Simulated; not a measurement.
# Settings and their price: random alloy of the diamond Si-C (dilute carbon) line, x = 0.0625 (64 atoms)

The cell holds 64 atoms: 4 C and 60 Si. Its edges and angles: a = 10.699 Å, b = 10.699 Å, c = 10.699 Å, α = 90.0°, β = 90.0°, γ = 90.0°. It derives from Si (diamond Si-C (dilute carbon)) and C, repeated 2×2×2. Diamond Si-C (dilute carbon): 64 atoms, 4 of 64 Si sites given to C at random, cell and internal coordinates interpolated linearly between the end members (Vegard's rule); not relaxed, displaced by a Gaussian of 0.02 Å. Lattice constants are starting values near those of PBE.

Geometry: as in the input.

Reference run: Kohn-Sham DFT, PBE, PAW (set soft_2), plane waves, cutoff 420 eV, Γ point, fixed occupations.

```
r.m.s. force component                           : 0.7923 eV/Å
pressure                                         : 2.82 GPa
gap (highest filled to lowest empty level) : 0.3223 eV
SCF cycles                                       : 9
time                                             : 7.5 s on 4 threads of AMD EPYC 9R14 (Zen 4), shared host
```

**Question.** The same geometry is run again with each of these changes. How far do the results move, and how long does each run take?
- functional HSE06
- functional r2SCAN (500 eV)
- functional LDA
- functional HSE06, support functions
- functional PBE0
- functional PBEsol
- functional B3LYP

Each row is set against the plane-wave reference (Kohn-Sham DFT, PBE, PAW (set soft_2), plane waves; r.m.s. force component 0.792 eV/Å). Times are for 4 threads of AMD EPYC 9R14 (Zen 4), shared host. The reference's time includes grids, which some other runs skip.

```tsv
run	Δ force, r.m.s. (meV/Å)	share of r.m.s. force (%)	Δ pressure (GPa)	Δ gap (eV)	cycles	time	host memory (GiB)
reference	-	-	-	-	9	7.5 s	1.1
functional HSE06	62.1	7.84	-1.74	0.606	25	74 s	2.5
functional r2SCAN (500 eV)	24.5	3.10	-1.33	0.156	9	18 s	2.9
functional LDA	20.5	2.58	-3.82	-0.0808	9	5.8 s	1.0
functional HSE06, support functions	62.1	7.83	-1.74	0.606	11	5 min	6.7
functional PBE0	66.2	8.35	-1.92	1.29	24	74 s	2.5
functional PBEsol	12.4	1.56	-1.99	-0.0979	9	6 s	1.1
functional B3LYP	42.9	5.41	0.642	1.26	24	75 s	2.4
```

Among the changes of functional, dispersion, potentials or spin set against this reference that can be judged, functional PBE0 moves the forces most, by 66 meV/Å r.m.s. (8.4 %). Left aside here: functional HSE06, support functions (62 meV/Å). The gap changes by +0.61 eV with HSE06. 

[Logs are printed without paths, hosts, clocks, repeated set-up lines and the standing remarks that a program may print on its own settings, such as how far it seeks lower states.]

[Hosts, paths, dates, database ids (printed as entryN), source tags and the programs' standing remarks are cut or masked in the printed files.]
